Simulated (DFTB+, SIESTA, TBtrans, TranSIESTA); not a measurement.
# C chain with one bond drawn out by 0.8 Å: electron transport, part 2 of 4

A study of how the conductance of C chain with one bond drawn out by 0.8 Å changes with the level of theory. The current runs along the third cell vector; the first and last atoms are layers of the leads.

SIESTA 5.4.2, TranSIESTA 5.4.2, TBtrans 5.4.2, DFTB+ 25.1 with libNEGF and DFTB+ 25.1; PBE, numerical atomic orbitals (DZP), PseudoDojo norm-conserving files converted to PSML; other levels are named step by step (the session's first sound run).

So far. Step 2 (Bulk run of the lead): SIESTA lists orbital radii in bohr. The longest on the lead's atoms, 5.44 bohr, is 2.88 Å, so two such orbitals overlap up to 5.75 Å; the nearest atoms of layers two apart are 8.96 Å apart. The projectors of the pseudopotentials let the Hamiltonian reach a little farther than the overlap. Step 3 (Self-consistent junction, 0 V, case PBE, DZP): The open region is not held to a fixed charge; it ends 0.021 electron under neutrality, which is small.

### Step 4. T(E) at 0 V, case PBE, DZP

This step: PBE, numerical atomic orbitals (DZP), PseudoDojo norm-conserving files converted to PSML; open system by non-equilibrium Green functions (TBtrans 5.4.2).

With the Hamiltonian fixed, the transmission follows on an energy grid along the real axis; no further self-consistency is needed.

TBT.fdf reads:

```
TS.Voltage 0 eV
%block TBT.k
  1 0 0 0.0
  0 1 0 0.0
  0 0 1 0.0
%endblock TBT.k
%block TBT.Contour.line
  from -2.0125 eV to 2.0125 eV
  delta 0.025 eV
  method mid-rule
%endblock TBT.Contour.line
TBT.T.Bulk true
TBT.DOS.Gf true
TBT.T.Eig 3
TBT.Elecs.Eta 0.0001 eV
TBT.DOS.A true
TBT.Current.Orb true
%include DEV.fdf
```

Started as:

```
$ OMP_NUM_THREADS=1 tbtrans TBT.fdf > dzp.tbt0.out
```

Log:

```text
[set-up: chosen lines alone; mixer, timer, moment and ruler lines and repeats of a warning are left out throughout]
                           *  WELCOME TO TBtrans  *
reinit: Reading from file TBT.fdf
reinit: System Label: DEV
tbt: Number of transport k-points = 1
tbt: Electronic temperature (reference)             =  300.0000 K
tbt: No applied bias
tbt:           >> Electrodes <<
tbt: >> Left
tbt:   Chemical shift                               =    0.000000 eV
tbt:   Electronic temperature                       =  300.000000 K
tbt:   Electrode self-energy imaginary Eta          =  0.1000E-03 eV
tbt: >> Right
tbt:   Chemical shift                               =    0.000000 eV
tbt:   Electronic temperature                       =  300.000000 K
tbt:   Electrode self-energy imaginary Eta          =  0.1000E-03 eV
ts:              >> TBtrans contour <<
 Left principal cell is perfect!
 Right principal cell is perfect!
Region (4): [A]-device
  [ 7 -- 10 ]
  [ 1 -- 6 ]
  [ 7 -- 10 ]
  [ 11 -- 16 ]
  [ 7 -- 10 ]
Region (2): [TRI] device region
tbt: [memory] sum of electrode and sparse: 1.035 MB
tbt: Estimated file size of DEV.TBT.nc: 1.810 MB
[...]
Currents (ensure entire Fermi function window):
Left -> Right, V [V] / I [A]:  0.00000     V /  0.00000     A
Left -> Right, V [V] / P [W]:  0.00000     V /  0.00000     W
```

The job ended after 11 s (1 MPI rank of Intel Xeon at 2.70GHz, shared host; peak memory 0.17 GiB).

Numbers from this step:

```
transmission at the Fermi level : 0.4940
open channels of the lead       : 2.000
conductance                     : 0.4940 G₀
thermopower                     : -0.7334 μV/K
```

One spin. The transmission by energy, zero at the Fermi level:

```csv
energy (eV),transmission
-2.000,0.354
-1.900,0.363
-1.800,0.372
-1.700,0.380
-1.600,0.389
-1.500,0.397
-1.400,0.405
-1.300,0.413
-1.200,0.421
-1.100,0.428
-1.000,0.435
-0.900,0.442
-0.800,0.448
-0.700,0.455
-0.600,0.461
-0.500,0.467
-0.400,0.473
-0.300,0.478
-0.200,0.484
-0.100,0.489
0.000,0.494
0.100,0.499
0.200,0.504
0.300,0.508
0.400,0.512
0.500,0.517
0.600,0.521
0.700,0.525
0.800,0.529
0.900,0.532
1.000,0.536
1.100,0.539
1.200,0.543
1.300,0.546
1.400,0.549
1.500,0.552
1.600,0.555
1.700,0.558
1.800,0.561
1.900,0.564
2.000,0.566
```

Mulliken DOS an atom, one spin over height of the atomic layer and energy from the Fermi level.

Values in states/eV, 22 rows by 4 columns, each cell a mean:
```
0.037 0.145 0.145 0.037
0.034 0.148 0.148 0.034
0.031 0.152 0.152 0.031
0.028 0.155 0.155 0.028
0.025 0.159 0.159 0.025
0.023 0.162 0.162 0.023
0.022 0.166 0.166 0.022
0.021 0.170 0.170 0.021
0.021 0.173 0.173 0.021
0.022 0.177 0.177 0.022
0.023 0.182 0.182 0.023
0.025 0.185 0.185 0.025
0.029 0.188 0.188 0.029
0.033 0.192 0.192 0.033
0.038 0.195 0.195 0.038
0.044 0.199 0.199 0.044
0.051 0.202 0.202 0.051
0.059 0.205 0.205 0.059
0.069 0.208 0.208 0.069
0.080 0.211 0.211 0.080
0.092 0.213 0.213 0.092
0.105 0.215 0.215 0.105
```
Columns: height of the atomic layer (Å) from 8.32 to 13.0 (not evenly spaced); rows upwards: energy from the Fermi level (eV) from -2 to 2.

One spin. The open channels of the lead stays at 2.00 for energy from -2 to 2 eV.

The density of states, device has structure finer than the step of the table below, so its rows give means over 0.1 eV, whole bins alone (the curve runs from -2 to 2 eV). Peaks (eV: height): 0.12: 0.849.

One spin; device region. Density of states, device against energy, zero at the Fermi level; means over each step:

| energy (eV) | density of states, device (states/eV) |
| --- | --- |
| -1.9 | 0.634 |
| -1.8 | 0.618 |
| -1.7 | 0.602 |
| -1.6 | 0.586 |
| -1.5 | 0.571 |
| -1.4 | 0.557 |
| -1.3 | 0.543 |
| -1.2 | 0.530 |
| -1.1 | 0.517 |
| -1.0 | 0.505 |
| -0.9 | 0.493 |
| -0.8 | 0.482 |
| -0.7 | 0.472 |
| -0.6 | 0.462 |
| -0.5 | 0.452 |
| -0.4 | 0.444 |
| -0.3 | 0.435 |
| -0.2 | 0.428 |
| -0.1 | 0.420 |
| 0.0 | 0.414 |
| 0.1 | 0.521 |
| 0.2 | 0.403 |
| 0.3 | 0.397 |
| 0.4 | 0.392 |
| 0.5 | 0.387 |
| 0.6 | 0.383 |
| 0.7 | 0.380 |
| 0.8 | 0.377 |
| 0.9 | 0.374 |
| 1.0 | 0.371 |
| 1.1 | 0.369 |
| 1.2 | 0.368 |
| 1.3 | 0.366 |
| 1.4 | 0.365 |
| 1.5 | 0.365 |
| 1.6 | 0.364 |
| 1.7 | 0.364 |
| 1.8 | 0.364 |
| 1.9 | 0.364 |

Eigenchannel transmission, channel 1 = channel 2 against energy, zero at the Fermi level:

| energy (eV) | eigenchannel transmission, channel 1 = channel 2 |
| --- | --- |
| -2.000 | 0.177 |
| -1.800 | 0.186 |
| -1.600 | 0.195 |
| -1.400 | 0.203 |
| -1.200 | 0.210 |
| -1.000 | 0.218 |
| -0.800 | 0.224 |
| -0.600 | 0.231 |
| -0.400 | 0.236 |
| -0.200 | 0.242 |
| 0.000 | 0.247 |
| 0.200 | 0.252 |
| 0.400 | 0.256 |
| 0.600 | 0.260 |
| 0.800 | 0.264 |
| 1.000 | 0.268 |
| 1.200 | 0.271 |
| 1.400 | 0.275 |
| 1.600 | 0.278 |
| 1.800 | 0.280 |
| 2.000 | 0.283 |

The conductance is 0.494 G0. The largest eigenchannels at the Fermi level pass 0.25 and 0.25. By hand: With G0 = 2e²/h = 77.48 µS, G = 0.494 × 77.48 µS = 38.3 µS, a resistance of 26.1 kΩ. Mott's formula S = −(π²k²T/3e) d ln T/dE has the factor 7.33 µV/K × eV at 300 K; T(−0.05 eV) = 0.4915 and T(+0.05 eV) = 0.4965 give a slope of 0.100 per eV and S ≈ -0.733 µV/K, against -0.733 from the full integral. The shot noise follows from the channels: F = ΣT(1 − T)/ΣT = 0.372 / 0.494 = 0.75.

### Step 5. Self-consistent junction, 0 V, case basis SZP

This step: PBE, numerical atomic orbitals (SZP), PseudoDojo norm-conserving files converted to PSML; open system by non-equilibrium Green functions (TranSIESTA 5.4.2).

Changed here: basis SZP. A smaller basis is cheaper as a rule and a larger one more complete; the conductance shows what that is worth. The electrode was run again at this level first.

DEV.fdf reads:

```
SystemLabel DEV
NumberOfAtoms 16
NumberOfSpecies 1
%block ChemicalSpeciesLabel
  1 6 C
%endblock ChemicalSpeciesLabel
LatticeConstant 1.0 Ang
%block LatticeVectors
  9.000000 0.000000 0.000000
  0.000000 9.000000 0.000000
  0.000000 0.000000 21.280000
%endblock LatticeVectors
AtomicCoordinatesFormat Ang
%block AtomicCoordinatesAndAtomicSpecies
  4.500000 4.500000 0.640000 1
  4.500000 4.500000 1.920000 1
  4.500000 4.500000 3.200000 1
  4.500000 4.500000 4.480000 1
  4.500000 4.500000 5.760000 1
  4.500000 4.500000 7.040000 1
  4.500000 4.500000 8.320000 1
  4.500000 4.500000 9.600000 1
  4.500000 4.500000 11.680000 1
  4.500000 4.500000 12.960000 1
  4.500000 4.500000 14.240000 1
  4.500000 4.500000 15.520000 1
  4.500000 4.500000 16.800000 1
  4.500000 4.500000 18.080000 1
  4.500000 4.500000 19.360000 1
  4.500000 4.500000 20.640000 1
%endblock AtomicCoordinatesAndAtomicSpecies
XC.Functional GGA
XC.Authors PBE
PAO.BasisSize SZP
PAO.EnergyShift 0.01 Ry
PAO.SplitNorm 0.15
Mesh.Cutoff 250 Ry
ElectronicTemperature 300 K
Spin non-polarized
MaxSCFIterations 200
SCF.MustConverge true
SCF.DM.Tolerance 0.002
SCF.H.Tolerance 0.03 eV
TS.SCF.DM.Tolerance 0.0001
TS.SCF.H.Tolerance 2.205e-04 Ry
SCF.Mixer.Method Pulay
SCF.Mixer.Weight 0.1
SCF.Mixer.History 10
WriteMullikenPop 1
%block kgrid.MonkhorstPack
  1 0 0 0.0
  0 1 0 0.0
  0 0 8 0.0
%endblock kgrid.MonkhorstPack
%block TS.Elecs
  Left
  Right
%endblock TS.Elecs
%block TS.Elec.Left
  HS ELEC.TSHS
  DM-init bulk
  chemical-potential Left
  semi-inf-direction -A3
  electrode-position 1
  bulk true
  Eta 0.0001 eV
  Out-of-core true
  tbt.Out-of-core false
%endblock TS.Elec.Left
%block TS.Elec.Right
  HS ELEC.TSHS
  DM-init bulk
  chemical-potential Right
  semi-inf-direction +A3
  electrode-position end -1
  bulk true
  Eta 0.0001 eV
  Out-of-core true
  tbt.Out-of-core false
%endblock TS.Elec.Right
%block TS.ChemPots
  Left
  Right
%endblock TS.ChemPots
%block TS.ChemPot.Left
  mu V/2
  contour.eq
    begin
      C-Left
      T-Left
    end
%endblock TS.ChemPot.Left
%block TS.Contour.C-Left
  part circle
  from -30.0 eV + V/2 to -10 kT + V/2
  points 25
  method g-legendre
%endblock TS.Contour.C-Left
%block TS.Contour.T-Left
  part tail
  from prev to inf
  points 10
  method g-fermi
%endblock TS.Contour.T-Left
%block TS.ChemPot.Right
  mu -V/2
  contour.eq
    begin
      C-Right
      T-Right
    end
%endblock TS.ChemPot.Right
%block TS.Contour.C-Right
  part circle
  from -30.0 eV - V/2 to -10 kT - V/2
  points 25
  method g-legendre
%endblock TS.Contour.C-Right
%block TS.Contour.T-Right
  part tail
  from prev to inf
  points 10
  method g-fermi
%endblock TS.Contour.T-Right
TS.Elecs.Neglect.Principal true
TS.Contours.Eq.Pole 2.5 eV
%block TS.Contours.nEq
  neq
%endblock TS.Contours.nEq
%block TS.Contour.nEq.neq
  part line
  from -|V|/2 - 5 kT to |V|/2 + 5 kT
  delta 0.02 eV
  method mid-rule
%endblock TS.Contour.nEq.neq
Diag.ParallelOverK true
SaveElectrostaticPotential true
DM.UseSaveDM true
SolutionMethod transiesta
TS.Voltage 0 eV
TS.SCF.dQ.Converge false
TS.Contours.nEq.Eta 0.005 eV
```

Started as:

```
$ OMP_NUM_THREADS=1 siesta DEV.fdf > szp.scf0.out
```

Log:

```text
[...]
initatomlists: Number of atoms, orbitals, and projectors:     16   144   128
siesta: k-grid: Number of k-points = 5
ts: Voltage                                         =    0.0000 Volts
Attempting to read DM, EDM from TSDE file... Failed...
Attempting to read DM from file... Failed...
InitMesh: MESH = 90 x 90 x 216 = 1749600
[...]
iscf     Eharris(eV)        E_KS(eV)     FreeEng(eV)     dDmax    Ef(eV) dHmax(eV)
[...]
ts-scf:   16    -3719.944300    -3719.965936    -3719.965936  0.001333 -7.389839  0.002120
[...]
ts-q:    14.995    22.848     1.042    22.848     1.042 -0.725E-01
ts-scf:   19    -3719.967742    -3719.967352    -3719.967352  0.000026 -7.389839  0.000474
[...]
SCF Convergence by DM+H criterion
max |DM_out - DM_in|         :     0.0000259219
max |H_out - H_in|      (eV) :     0.0004742262
     Q(TS) - Q(dev)          :    -0.0724718693
SCF cycle converged after 19 iterations
Total charge                  [Q]  :     63.92753
Excess charge                [dQ]  : -7.24719E-02
siesta:         Total =   -2573.299846
siesta:         Fermi =      -7.389839
dhscf: Vacuum level (max, mean) =    0.028179   -0.079900 eV
Job completed
```

The job ended after 68 s (1 MPI rank; peak memory 0.4 GiB).

This step gave:

* orbitals: 144
* excess charge of the open region: -0.0725 e

The open region is not held to a fixed charge; it ends 0.072 electron under neutrality, which can shift levels.

### Step 6. Transmission at zero bias, case basis SZP

This step: PBE, numerical atomic orbitals (SZP), PseudoDojo norm-conserving files converted to PSML; open system by non-equilibrium Green functions (TBtrans 5.4.2).

TBT.fdf is that of step 4.

Started as:

```
$ OMP_NUM_THREADS=1 tbtrans TBT.fdf > szp.tbt0.out
```

Log:

```text
[set-up: chosen lines alone; mixer, timer, moment and ruler lines and repeats of a warning are left out throughout]
                           *  WELCOME TO TBtrans  *
reinit: Reading from file TBT.fdf
reinit: System Label: DEV
tbt: Number of transport k-points = 1
tbt: Electronic temperature (reference)             =  300.0000 K
tbt: No applied bias
tbt:           >> Electrodes <<
tbt: >> Left
tbt:   Chemical shift                               =    0.000000 eV
tbt:   Electronic temperature                       =  300.000000 K
[...]
tbt:   Electronic temperature                       =  300.000000 K
tbt:   Electrode self-energy imaginary Eta          =  0.1000E-03 eV
ts:              >> TBtrans contour <<
 Left principal cell is perfect!
 Right principal cell is perfect!
Region (4): [A]-device
  [ 7 -- 10 ]
  [ 1 -- 6 ]
  [ 7 -- 10 ]
  [ 11 -- 16 ]
  [ 7 -- 10 ]
Region (2): [TRI] device region
tbt: [memory] sum of electrode and sparse: 527.484 kB
tbt: Estimated file size of DEV.TBT.nc: 941.320 kB
[...]
Currents (ensure entire Fermi function window):
Left -> Right, V [V] / I [A]:  0.00000     V /  0.00000     A
Left -> Right, V [V] / P [W]:  0.00000     V /  0.00000     W
```

Elapsed: 4.6 s, on 1 MPI rank; peak memory 0.18 GiB.

One spin. Table of transmission by energy, zero at the Fermi level:

energy (eV), transmission and a bar from the least value:
```
   -2.000      0.310 
   -1.900      0.320 #
   -1.800      0.329 ###
   -1.700      0.338 ####
   -1.600      0.347 ######
   -1.500      0.356 #######
   -1.400      0.365 ########
   -1.300      0.373 ##########
   -1.200      0.381 ###########
   -1.100      0.389 ############
   -1.000      0.397 #############
   -0.900      0.404 ##############
   -0.800      0.411 ###############
   -0.700      0.418 ################
   -0.600      0.424 #################
   -0.500      0.430 ##################
   -0.400      0.436 ###################
   -0.300      0.442 ####################
   -0.200      0.447 #####################
   -0.100      0.452 #####################
    0.000      0.457 ######################
    0.100      0.462 #######################
    0.200      0.466 ########################
    0.300      0.470 ########################
    0.400      0.474 #########################
    0.500      0.477 #########################
    0.600      0.481 ##########################
    0.700      0.484 ##########################
    0.800      0.487 ###########################
    0.900      0.489 ###########################
    1.000      0.492 ###########################
    1.100      0.494 ############################
    1.200      0.496 ############################
    1.300      0.498 ############################
    1.400      0.500 #############################
    1.500      0.502 #############################
    1.600      0.504 #############################
    1.700      0.505 #############################
    1.800      0.506 ##############################
    1.900      0.508 ##############################
    2.000      0.509 ##############################
```

The conductance is 0.457 G0, 7.5 % under that of the case PBE, DZP. The largest eigenchannels at the Fermi level pass 0.23 and 0.23.

### Step 7. The source contact

This step: DFTB with the mio-1-1 Slater-Koster set, self-consistent charges, non-equilibrium Green functions with a Poisson solver (DFTB+ 25.1 with libNEGF).

Changed here: DFTB, mio. A cheaper Hamiltonian on the same geometry shows what the approximation costs. DFTB+ wants the junction with two more principal layers on either side as contacts, as in geo.gen. Each contact's Hamiltonian, charges and Fermi level come from a bulk run of its two layers; for a wire the k-points stand on the first axis by the program's rule. The drain runs alike.

dftb_in.hsd reads:

```
Geometry = GenFormat {
  <<< "geo.gen"
}
Transport {
  Device {
    AtomRange = 1 16
    FirstLayerAtoms = 1 7 11
  }
  Contact {
    Id = "source"
    AtomRange = 17 28
  }
  Contact {
    Id = "drain"
    AtomRange = 29 40
  }
  Task = ContactHamiltonian {
    ContactId = "source"
  }
}
Hamiltonian = DFTB {
  SCC = Yes
  SccTolerance = 1e-05
  MaxSccIterations = 250
  Mixer = Broyden {
    MixingParameter = 0.05
  }
  SlaterKosterFiles = Type2FileNames {
    Prefix = "skf/"
    Separator = "-"
    Suffix = ".skf"
  }
  MaxAngularMomentum {
    C = "p"
  }
  TruncateSKRange = {
    SKMaxDistance [Angstrom] = 5.76
    HardCutoff = Yes
  }
  Filling = Fermi {
    Temperature [K] = 300
  }
  KPointsAndWeights = SupercellFolding {
    24 0 0
    0 1 0
    0 0 1
    0.5 0.0 0.0
  }
}
ParserOptions {
  ParserVersion = 14
}
```

geo.gen reads:

```
40 C
  C
   1 1     4.500000     4.500000     0.640000
   2 1     4.500000     4.500000     1.920000
   3 1     4.500000     4.500000     3.200000
   4 1     4.500000     4.500000     4.480000
   5 1     4.500000     4.500000     5.760000
   6 1     4.500000     4.500000     7.040000
   7 1     4.500000     4.500000     8.320000
   8 1     4.500000     4.500000     9.600000
   9 1     4.500000     4.500000    11.680000
  10 1     4.500000     4.500000    12.960000
  11 1     4.500000     4.500000    14.240000
  12 1     4.500000     4.500000    15.520000
  13 1     4.500000     4.500000    16.800000
  14 1     4.500000     4.500000    18.080000
  15 1     4.500000     4.500000    19.360000
  16 1     4.500000     4.500000    20.640000
  17 1     4.500000     4.500000    -7.040000
  18 1     4.500000     4.500000    -5.760000
  19 1     4.500000     4.500000    -4.480000
  20 1     4.500000     4.500000    -3.200000
  21 1     4.500000     4.500000    -1.920000
  22 1     4.500000     4.500000    -0.640000
  23 1     4.500000     4.500000   -14.720000
  24 1     4.500000     4.500000   -13.440000
  25 1     4.500000     4.500000   -12.160000
  26 1     4.500000     4.500000   -10.880000
  27 1     4.500000     4.500000    -9.600000
  28 1     4.500000     4.500000    -8.320000
  29 1     4.500000     4.500000    21.920000
  30 1     4.500000     4.500000    23.200000
  31 1     4.500000     4.500000    24.480000
  32 1     4.500000     4.500000    25.760000
  33 1     4.500000     4.500000    27.040000
  34 1     4.500000     4.500000    28.320000
  35 1     4.500000     4.500000    29.600000
  36 1     4.500000     4.500000    30.880000
  37 1     4.500000     4.500000    32.160000
  38 1     4.500000     4.500000    33.440000
  39 1     4.500000     4.500000    34.720000
  40 1     4.500000     4.500000    36.000000
```

Started as:

```
$ OMP_NUM_THREADS=1 dftb+ > mio11.source.out
```

Log:

```text
|  DFTB+ development version (commit: a23bfb2)
[...]
WARNING!
-> Artificially truncating the SK table, this is normally a bad idea!
[...]
WARNING!
-> Dipole printed for extended system : value printed is not well defined
[...]
Mode:                        Static calculation
Self consistent charges:     Yes
SCC-tolerance:                 0.100000E-04
Max. scc iterations:                    250
[...]
Electronic solver:           Relatively robust
Mixer:                       Broyden mixer
[...]
Included shells:             C:  s, p
[...]
***  Geometry step: 0
 iSCC Total electronic   Diff electronic      SCC error
[...]
1   -0.21738390E+02    0.00000000E+00    0.13322676E-13
Total Energy:                      -20.2736049057 H         -551.6729 eV
Extrapolated to 0K:                -20.2736692847 H         -551.6746 eV
Total Mermin free energy:          -20.2737336637 H         -551.6764 eV
[...]
shiftcont_source.bin written to file
```

This step gave:

```yaml
fermi_energy: -4.966 eV
```

(Part 2 of 4 ends here.)

[Logs are printed without paths, hosts, clocks, repeated set-up lines and the standing remarks that a program may print on its own settings, such as how far it seeks lower states.]

[Hosts, paths, dates, database ids (printed as entryN), source tags and the programs' standing remarks are cut or masked in the printed files.]

[The hand estimate by Mott's formula is printed only where it lies within 25 % of the full integral.]
